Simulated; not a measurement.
# ZrC/YN/ZrC: conductance against the thickness of the layer, part 2 of 3

Wanted: T(E), the conductance and its decay constant for ZrC/YN/ZrC. Both electrodes are ZrC rock salt(111); the barrier is YN rock salt(111) (Y and Y faces). In the first transport cell, after relaxation, the nearest pair of electrode and barrier is C–Y at 2.27 Å, along the normal, at the lower face and C–Y at 2.27 Å, along the normal, at the upper one. All share a net of side 3.33 Å, which strains the lower electrode by +0.0 % and the barrier by -4.1 %, against typed lattice constants near PBE's. The first steps treat the bulk electrodes alone.

PBE DFT, plane waves, PAW files (the session's first sound run).

So far, transmission at the Fermi level (a spin, zone mean): step 4 (the open system: T(E)) 0.0396.

### Step 5. Conductance, atomic planes in the barrier 5, gap between the electrodes 10.19 Å

System of this step: ZrC/YN/ZrC. The cell holds 35 atoms: 16 C, 14 Zr, 3 Y and 2 N. Its edges and angles: a = 3.330 Å, b = 3.330 Å, c = 61.480 Å, α = 90.0°, β = 90.0°, γ = 120.0°. Regions: left electrode, 15 atoms (8 C and 7 Zr); barrier, 5 atoms (3 Y and 2 N); right electrode, 15 atoms (8 C and 7 Zr). Vacuum lies along c.

The conductance needs T(E) within ten thermal energies of the Fermi level, on steps under 1.5 kT, and a finer mesh (30×30), since the current can rest on few wavevectors.

File input.yaml:

```yaml
crystal:
  lattice:
    - [3.33, 0.0, 0.0]
    - [-1.665, 2.8838645946, 0.0]
    - [0.0, 0.0, 61.4799371893]
  atoms:
    - { symbol: C, position: [0.66666667, 0.33333333, 0.1138582816] }
    - { symbol: Zr, position: [0.0, 0.0, 0.1359682218] }
    - { symbol: C, position: [0.33333333, 0.66666667, 0.158078162] }
    - { symbol: Zr, position: [0.66666667, 0.33333333, 0.1801881022] }
    - { symbol: C, position: [0.0, 0.0, 0.2022980424] }
    - { symbol: Zr, position: [0.33333333, 0.66666667, 0.2244079826] }
    - { symbol: C, position: [0.66666667, 0.33333333, 0.2465179228] }
    - { symbol: Zr, position: [0.0, 0.0, 0.268627863] }
    - { symbol: C, position: [0.33333333, 0.66666667, 0.2907378032] }
    - { symbol: Zr, position: [0.66666667, 0.33333333, 0.3128477434] }
    - { symbol: C, position: [0.0, 0.0, 0.3349576836] }
    - { symbol: Zr, position: [0.33333333, 0.66666667, 0.3570676238] }
    - { symbol: C, position: [0.66666667, 0.33333333, 0.379177564] }
    - { symbol: Zr, position: [0.0, 0.0, 0.4012875042] }
    - { symbol: C, position: [0.33333333, 0.66666667, 0.417167242] }
    - { symbol: "Y", position: [0.33333333, 0.66666667, 0.4541563402] }
    - { symbol: "N", position: [0.66666667, 0.33333333, 0.4744759211] }
    - { symbol: "Y", position: [0.0, 0.0, 0.4999999554] }
    - { symbol: "N", position: [0.33333333, 0.66666667, 0.5255240022] }
    - { symbol: "Y", position: [0.66666667, 0.33333333, 0.5458435455] }
    - { symbol: C, position: [0.66666667, 0.33333333, 0.5828326011] }
    - { symbol: Zr, position: [0.0, 0.0, 0.5987124958] }
    - { symbol: C, position: [0.33333333, 0.66666667, 0.620822436] }
    - { symbol: Zr, position: [0.66666667, 0.33333333, 0.6429323762] }
    - { symbol: C, position: [0.0, 0.0, 0.6650423164] }
    - { symbol: Zr, position: [0.33333333, 0.66666667, 0.6871522566] }
    - { symbol: C, position: [0.66666667, 0.33333333, 0.7092621968] }
    - { symbol: Zr, position: [0.0, 0.0, 0.731372137] }
    - { symbol: C, position: [0.33333333, 0.66666667, 0.7534820772] }
    - { symbol: Zr, position: [0.66666667, 0.33333333, 0.7755920174] }
    - { symbol: C, position: [0.0, 0.0, 0.7977019576] }
    - { symbol: Zr, position: [0.33333333, 0.66666667, 0.8198118978] }
    - { symbol: C, position: [0.66666667, 0.33333333, 0.841921838] }
    - { symbol: Zr, position: [0.0, 0.0, 0.8640317782] }
    - { symbol: C, position: [0.33333333, 0.66666667, 0.8861417184] }
kpoints:
  mp_grid: { grid: [12, 12, 1] }
scf:
  occupations: { method: fermi_dirac, width: 0.1 }
  max_iter: 150
hamiltonian:
  xc: pbe
output:
  transmission:
    kmesh: [30, 30]
    e_range: [-0.26, 0.27]
    de: 0.0375
    leads: [[6, 8], [27, 29]]
```

Launch:

```bash
dft run input.yaml --threads 4 --pin off --max-ram 10240MiB --backend cpu --events-out ev --progress --plain --runs-dir out
```

The job ended after 2.6 min (4 threads of Arm Neoverse V2, shared host; peak memory 3.3 GiB).

This step gave:

| Property | Result |
| --- | --- |
| free energy | -74920.4320 eV |
| Fermi energy | 9.698 eV |
| transmission at the Fermi level (a spin, zone mean) | 0.03487 |
| channels of the lower lead | 0.3 |
| channels of the upper lead | 0.3 |
| potential step in the lower lead | 56 meV |
| ballistic conductance of the lower lead | 2.50e14 S/m² |
| potential step in the upper lead | 50.1 meV |
| ballistic conductance of the upper lead | 2.48e14 S/m² |
| junction conductance | 2.62e13 S/m² |
| error estimates by source, in the log's order | 1.4, 0.2, 45.6, 259.4, 3.6 % |
| resistance-area product beyond the leads | 0.03414 Ω um² |

One spin. The transmission, zone mean by energy, zero at the Fermi level:

| energy (eV) | transmission, zone mean |
| --- | --- |
| -0.260 | 0.00219 |
| -0.223 | 0.00374 |
| -0.185 | 0.0269 |
| -0.147 | 0.0285 |
| -0.110 | 0.0317 |
| -0.072 | 0.0240 |
| -0.035 | 0.0215 |
| 0.003 | 0.0349 |
| 0.040 | 0.0528 |
| 0.077 | 0.0412 |
| 0.115 | 0.0313 |
| 0.152 | 0.0458 |
| 0.190 | 0.0243 |
| 0.228 | 0.0312 |
| 0.265 | 0.0220 |

One spin. Open channels, zone mean against energy, zero at the Fermi level:

| energy (eV) | lower lead | upper lead |
| --- | --- | --- |
| -0.260 | 0.347 | 0.347 |
| -0.223 | 0.32 | 0.32 |
| -0.185 | 0.327 | 0.327 |
| -0.147 | 0.32 | 0.32 |
| -0.110 | 0.307 | 0.307 |
| -0.072 | 0.273 | 0.273 |
| -0.035 | 0.307 | 0.293 |
| 0.003 | 0.3 | 0.3 |
| 0.040 | 0.34 | 0.34 |
| 0.077 | 0.353 | 0.353 |
| 0.115 | 0.38 | 0.38 |
| 0.152 | 0.393 | 0.393 |
| 0.190 | 0.4 | 0.387 |
| 0.228 | 0.427 | 0.427 |
| 0.265 | 0.467 | 0.467 |

Transmission over k1 and k2. At 0.0025 eV from the Fermi level; zeros and values more than six decades under the largest are shown at that floor.

log10 of the mean of each cell; the least values stand at a floor. Values, 12 rows by 16 columns:
```
-4.6 -2.5 -1.0 -1.8 -6.1 -6.1 -2.3 -1.0 -2.5 -4.9 -6.1 -6.1 -6.1 -6.1 -6.1 -6.1
-6.1 -0.8 -0.7 -1.2 -1.9 -6.1 -2.0 -0.7 -0.8 -1.0 -6.1 -6.1 -6.1 -6.1 -6.1 -6.1
-6.1 -6.1 -1.3 -1.0 -0.6 -2.7 -6.1 -0.7 -0.8 -1.2 -6.1 -6.1 -6.1 -6.1 -6.1 -6.1
-6.1 -6.1 -6.1 -1.4 -1.1 -2.5 -6.1 -2.5 -1.0 -1.9 -6.1 -6.1 -6.1 -6.1 -6.1 -6.1
-6.1 -1.5 -1.5 -2.3 -6.1 -6.1 -3.7 -2.6 -2.9 -5.5 -6.1 -6.1 -1.7 -1.3 -6.1 -6.1
-4.2 -0.8 -1.0 -0.9 -0.8 -2.9 -3.1 -1.9 -1.9 -2.5 -5.6 -0.9 -0.7 -1.0 -0.9 -2.7
-6.1 -3.8 -0.7 -1.0 -0.7 -2.4 -5.2 -2.6 -2.0 -2.2 -4.6 -2.5 -0.7 -1.2 -0.6 -3.7
-6.1 -6.1 -6.1 -6.1 -6.1 -6.1 -6.1 -6.1 -4.6 -4.5 -5.9 -6.1 -6.1 -6.1 -6.1 -6.1
-6.1 -6.1 -6.1 -6.1 -6.1 -6.1 -2.8 -0.7 -0.8 -1.9 -6.1 -1.1 -0.6 -1.7 -6.1 -6.1
-6.1 -6.1 -6.1 -6.1 -6.1 -6.1 -1.9 -0.9 -0.9 -1.4 -6.1 -1.4 -0.9 -1.3 -1.0 -6.1
-6.1 -6.1 -6.1 -6.1 -6.1 -6.1 -6.1 -0.8 -0.8 -0.9 -6.1 -6.1 -2.1 -0.8 -0.6 -2.9
-4.3 -6.1 -6.1 -6.1 -6.1 -6.1 -6.1 -6.1 -2.9 -4.9 -6.1 -6.1 -6.1 -6.1 -3.6 -3.0
```
Columns: k1 (b1) from -0.5 to 0.467; rows upwards: k2 (b2) from -0.5 to 0.467.

G = 2.6e13 S/m² (1/G = 0.0382 Ω µm²). The largest error estimate is 259 %, from the leads' potential steps. In the worse lead the potential repeats within 56 meV, which the program flags as too much for a lead, so G carries that doubt. By hand, Landauer's formula with T at one energy: G = (e²/h) ΣT / A = 3.874e-5 S × 0.0697 / 9.603 Å² = 2.8e13 S/m², with T summed over both spins. The printed value averages T over the Fermi window and is 0.93 times this.

### Step 6. Conductance on a fine mesh, 37 atoms

System of this step: ZrC/YN/ZrC. The cell holds 37 atoms: 16 C, 14 Zr, 4 Y and 3 N. Cell: a = 3.330 Å, b = 3.330 Å, c = 64.281 Å, α = 90.0°, β = 90.0°, γ = 120.0°. Regions: left electrode, 15 atoms (8 C and 7 Zr); barrier, 7 atoms (4 Y and 3 N); right electrode, 15 atoms (8 C and 7 Zr). Vacuum lies along c.

Barrier layers are added or taken out in the middle, and the relaxed faces stay.

File input.yaml:

```yaml
crystal:
  lattice:
    - [3.33, 0.0, 0.0]
    - [-1.665, 2.8838645946, 0.0]
    - [0.0, 0.0, 64.2807775191]
  atoms:
    - { symbol: C, position: [0.66666667, 0.33333333, 0.1088972516] }
    - { symbol: Zr, position: [0.0, 0.0, 0.130043818] }
    - { symbol: C, position: [0.33333333, 0.66666667, 0.1511903845] }
    - { symbol: Zr, position: [0.66666667, 0.33333333, 0.172336951] }
    - { symbol: C, position: [0.0, 0.0, 0.1934835175] }
    - { symbol: Zr, position: [0.33333333, 0.66666667, 0.2146300839] }
    - { symbol: C, position: [0.66666667, 0.33333333, 0.2357766504] }
    - { symbol: Zr, position: [0.0, 0.0, 0.2569232169] }
    - { symbol: C, position: [0.33333333, 0.66666667, 0.2780697834] }
    - { symbol: Zr, position: [0.66666667, 0.33333333, 0.2992163498] }
    - { symbol: C, position: [0.0, 0.0, 0.3203629163] }
    - { symbol: Zr, position: [0.33333333, 0.66666667, 0.3415094828] }
    - { symbol: C, position: [0.66666667, 0.33333333, 0.3626560492] }
    - { symbol: Zr, position: [0.0, 0.0, 0.3838026157] }
    - { symbol: C, position: [0.33333333, 0.66666667, 0.3989904421] }
    - { symbol: "Y", position: [0.33333333, 0.66666667, 0.4343678522] }
    - { symbol: "N", position: [0.66666667, 0.33333333, 0.4538020689] }
    - { symbol: "Y", position: [0.0, 0.0, 0.4782139706] }
    - { symbol: "N", position: [0.33333333, 0.66666667, 0.4999999688] }
    - { symbol: "Y", position: [0.66666667, 0.33333333, 0.521785944] }
    - { symbol: "N", position: [0.0, 0.0, 0.5461978577] }
    - { symbol: "Y", position: [0.33333333, 0.66666667, 0.5656320385] }
    - { symbol: C, position: [0.33333333, 0.66666667, 0.601009408] }
    - { symbol: Zr, position: [0.66666667, 0.33333333, 0.6161973843] }
    - { symbol: C, position: [0.0, 0.0, 0.6373439508] }
    - { symbol: Zr, position: [0.33333333, 0.66666667, 0.6584905172] }
    - { symbol: C, position: [0.66666667, 0.33333333, 0.6796370837] }
    - { symbol: Zr, position: [0.0, 0.0, 0.7007836502] }
    - { symbol: C, position: [0.33333333, 0.66666667, 0.7219302166] }
    - { symbol: Zr, position: [0.66666667, 0.33333333, 0.7430767831] }
    - { symbol: C, position: [0.0, 0.0, 0.7642233496] }
    - { symbol: Zr, position: [0.33333333, 0.66666667, 0.7853699161] }
    - { symbol: C, position: [0.66666667, 0.33333333, 0.8065164825] }
    - { symbol: Zr, position: [0.0, 0.0, 0.827663049] }
    - { symbol: C, position: [0.33333333, 0.66666667, 0.8488096155] }
    - { symbol: Zr, position: [0.66666667, 0.33333333, 0.869956182] }
    - { symbol: C, position: [0.0, 0.0, 0.8911027484] }
kpoints:
  mp_grid: { grid: [12, 12, 1] }
scf:
  occupations: { method: fermi_dirac, width: 0.1 }
  max_iter: 150
hamiltonian:
  xc: pbe
output:
  transmission:
    kmesh: [30, 30]
    e_range: [-0.26, 0.27]
    de: 0.0375
    leads: [[6, 8], [29, 31]]
```

It took 2.9 min on 4 threads; peak memory 3.6 GiB; 10 min of CPU time.

Numbers from this step:

```yaml
free_energy: -79156.5096 eV
fermi_energy: 9.902 eV
transmission_at_the_fermi_level_a_spin_zone_mean: 0.02036
potential_step_in_the_lower_lead: 56.2 meV
ballistic_conductance_of_the_lower_lead: 2.49e14 S/m²
potential_step_in_the_upper_lead: 50.4 meV
junction_conductance: 1.60e13 S/m²
error_estimates_by_source_in_the_log_s_order: 3.8, 0.2, 46.3, 273, 4.1 %
resistance_area_product_beyond_the_leads: 0.05832 Ω um²
```

One spin. Transmission, zone mean against energy, zero at the Fermi level:

| energy (eV) | transmission, zone mean |
| --- | --- |
| -0.260 | 9.6e-4 |
| -0.223 | 0.00168 |
| -0.185 | 0.0202 |
| -0.147 | 0.0217 |
| -0.110 | 0.0264 |
| -0.072 | 0.0162 |
| -0.035 | 0.0110 |
| 0.003 | 0.0204 |
| 0.040 | 0.0252 |
| 0.077 | 0.0412 |
| 0.115 | 0.0277 |
| 0.152 | 0.0439 |
| 0.190 | 0.0129 |
| 0.228 | 0.00933 |
| 0.265 | 0.0203 |

One spin. Table of open channels, zone mean by energy, zero at the Fermi level:

| energy (eV) | lower lead | upper lead |
| --- | --- | --- |
| -0.260 | 0.347 | 0.347 |
| -0.223 | 0.32 | 0.32 |
| -0.185 | 0.327 | 0.327 |
| -0.147 | 0.32 | 0.32 |
| -0.110 | 0.307 | 0.293 |
| -0.072 | 0.273 | 0.273 |
| -0.035 | 0.307 | 0.293 |
| 0.003 | 0.3 | 0.3 |
| 0.040 | 0.34 | 0.34 |
| 0.077 | 0.353 | 0.353 |
| 0.115 | 0.38 | 0.38 |
| 0.152 | 0.393 | 0.393 |
| 0.190 | 0.4 | 0.387 |
| 0.228 | 0.427 | 0.427 |
| 0.265 | 0.467 | 0.467 |

Transmission over k1 and k2. At 0.0025 eV from the Fermi level; zeros and values more than six decades under the largest are shown at that floor.

log10 of the mean of each cell; the least values stand at a floor. Values, 12 rows by 16 columns:
```
-5.8 -2.8 -1.1 -2.3 -6.1 -6.1 -2.8 -1.0 -2.8 -5.4 -6.1 -6.1 -6.1 -6.1 -6.1 -6.1
-6.1 -0.9 -0.8 -1.5 -2.1 -6.1 -2.3 -0.9 -0.8 -1.3 -6.1 -6.1 -6.1 -6.1 -6.1 -6.1
-6.1 -6.1 -1.6 -1.3 -1.0 -3.1 -6.1 -1.1 -1.2 -1.5 -6.1 -6.1 -6.1 -6.1 -6.1 -6.1
-6.1 -6.1 -6.1 -1.8 -1.6 -2.8 -6.1 -2.9 -1.5 -2.4 -6.1 -6.1 -6.1 -6.1 -6.1 -6.1
-6.1 -2.0 -1.9 -2.5 -6.1 -6.1 -4.9 -3.8 -4.1 -6.1 -6.1 -6.1 -2.0 -1.8 -6.1 -6.1
-5.3 -0.9 -1.1 -1.2 -1.3 -3.1 -4.3 -3.1 -3.1 -3.7 -6.1 -1.4 -1.1 -1.1 -0.9 -3.0
-6.1 -4.3 -0.7 -1.3 -1.1 -2.8 -6.1 -3.8 -3.2 -3.5 -5.7 -2.9 -1.2 -1.4 -0.7 -4.2
-6.1 -6.1 -6.1 -6.1 -6.1 -6.1 -6.1 -6.1 -5.7 -5.6 -6.1 -6.1 -6.1 -6.1 -6.1 -6.1
-6.1 -6.1 -6.1 -6.1 -6.1 -6.1 -3.0 -1.1 -1.3 -2.4 -6.1 -1.6 -1.0 -1.9 -6.1 -6.1
-6.1 -6.1 -6.1 -6.1 -6.1 -6.1 -2.2 -1.2 -1.3 -1.7 -6.1 -1.8 -1.2 -1.5 -1.4 -6.1
-6.1 -6.1 -6.1 -6.1 -6.1 -6.1 -6.1 -0.8 -0.8 -1.2 -6.1 -6.1 -2.4 -1.1 -0.5 -3.2
-5.5 -6.1 -6.1 -6.1 -6.1 -6.1 -6.1 -6.1 -3.2 -5.4 -6.1 -6.1 -6.1 -6.1 -4.0 -3.3
```
Columns: k1 (b1) from -0.5 to 0.467; rows upwards: k2 (b2) from -0.5 to 0.467.

G = 1.6e13 S/m² (1/G = 0.0623 Ω µm²), 0.61 times the step before of this kind, a change inside the error estimates. The largest error estimate is 273 %, from the leads' potential steps. In the worse lead the potential repeats within 56 meV, which the program flags as too much for a lead, so G carries that doubt.

### Step 7. Conductance on a fine mesh, atomic planes in the barrier 9, gap between the electrodes 15.79 Å

System of this step: ZrC/YN/ZrC. The cell holds 39 atoms: 16 C, 14 Zr, 5 Y and 4 N. Its edges and angles: a = 3.330 Å, b = 3.330 Å, c = 67.082 Å, α = 90.0°, β = 90.0°, γ = 120.0°. Regions: left electrode, 15 atoms (8 C and 7 Zr); barrier, 9 atoms (5 Y and 4 N); right electrode, 15 atoms (8 C and 7 Zr). Vacuum lies along c.

File input.yaml:

```yaml
crystal:
  lattice:
    - [3.33, 0.0, 0.0]
    - [-1.665, 2.8838645946, 0.0]
    - [0.0, 0.0, 67.081617849]
  atoms:
    - { symbol: C, position: [0.66666667, 0.33333333, 0.1043504946] }
    - { symbol: Zr, position: [0.0, 0.0, 0.1246141343] }
    - { symbol: C, position: [0.33333333, 0.66666667, 0.144877774] }
    - { symbol: Zr, position: [0.66666667, 0.33333333, 0.1651414137] }
    - { symbol: C, position: [0.0, 0.0, 0.1854050534] }
    - { symbol: Zr, position: [0.33333333, 0.66666667, 0.2056686931] }
    - { symbol: C, position: [0.66666667, 0.33333333, 0.2259323328] }
    - { symbol: Zr, position: [0.0, 0.0, 0.2461959725] }
    - { symbol: C, position: [0.33333333, 0.66666667, 0.2664596122] }
    - { symbol: Zr, position: [0.66666667, 0.33333333, 0.2867232519] }
    - { symbol: C, position: [0.0, 0.0, 0.3069868916] }
    - { symbol: Zr, position: [0.33333333, 0.66666667, 0.3272505313] }
    - { symbol: C, position: [0.66666667, 0.33333333, 0.347514171] }
    - { symbol: Zr, position: [0.0, 0.0, 0.3677778107] }
    - { symbol: C, position: [0.33333333, 0.66666667, 0.3823315039] }
    - { symbol: "Y", position: [0.33333333, 0.66666667, 0.4162318108] }
    - { symbol: "N", position: [0.66666667, 0.33333333, 0.434854596] }
    - { symbol: "Y", position: [0.0, 0.0, 0.4582472343] }
    - { symbol: "N", position: [0.33333333, 0.66666667, 0.4791236077] }
    - { symbol: "Y", position: [0.66666667, 0.33333333, 0.4999999591] }
    - { symbol: "N", position: [0.0, 0.0, 0.5208763325] }
    - { symbol: "Y", position: [0.33333333, 0.66666667, 0.5417526839] }
    - { symbol: "N", position: [0.66666667, 0.33333333, 0.5651453337] }
    - { symbol: "Y", position: [0.0, 0.0, 0.5837680844] }
    - { symbol: C, position: [0.0, 0.0, 0.6176683523] }
    - { symbol: Zr, position: [0.33333333, 0.66666667, 0.6322221893] }
    - { symbol: C, position: [0.66666667, 0.33333333, 0.652485829] }
    - { symbol: Zr, position: [0.0, 0.0, 0.6727494687] }
    - { symbol: C, position: [0.33333333, 0.66666667, 0.6930131084] }
    - { symbol: Zr, position: [0.66666667, 0.33333333, 0.7132767481] }
    - { symbol: C, position: [0.0, 0.0, 0.7335403878] }
    - { symbol: Zr, position: [0.33333333, 0.66666667, 0.7538040275] }
    - { symbol: C, position: [0.66666667, 0.33333333, 0.7740676672] }
    - { symbol: Zr, position: [0.0, 0.0, 0.7943313069] }
    - { symbol: C, position: [0.33333333, 0.66666667, 0.8145949466] }
    - { symbol: Zr, position: [0.66666667, 0.33333333, 0.8348585863] }
    - { symbol: C, position: [0.0, 0.0, 0.855122226] }
    - { symbol: Zr, position: [0.33333333, 0.66666667, 0.8753858657] }
    - { symbol: C, position: [0.66666667, 0.33333333, 0.8956495054] }
kpoints:
  mp_grid: { grid: [12, 12, 1] }
scf:
  occupations: { method: fermi_dirac, width: 0.1 }
  max_iter: 150
hamiltonian:
  xc: pbe
output:
  transmission:
    kmesh: [30, 30]
    e_range: [-0.26, 0.27]
    de: 0.0375
    leads: [[6, 8], [31, 33]]
```

Run time: 3.4 min. Hardware: 4 threads; peak memory 3.9 GiB.

G = 1.9e13 S/m² (1/G = 0.0526 Ω µm²), 1.2 times the step before of this kind, a change inside the error estimates. The largest error estimate is 263 %, from the leads' potential steps. In the worse lead the potential repeats within 56 meV, which the program flags as too much for a lead, so G carries that doubt.

(Part 2 of 3 ends here.)

[Logs are printed without paths, hosts, clocks, repeated set-up lines and the standing remarks that a program may print on its own settings, such as how far it seeks lower states.]

[Hosts, paths, dates, database ids (printed as entryN), source tags and the programs' standing remarks are cut or masked in the printed files.]
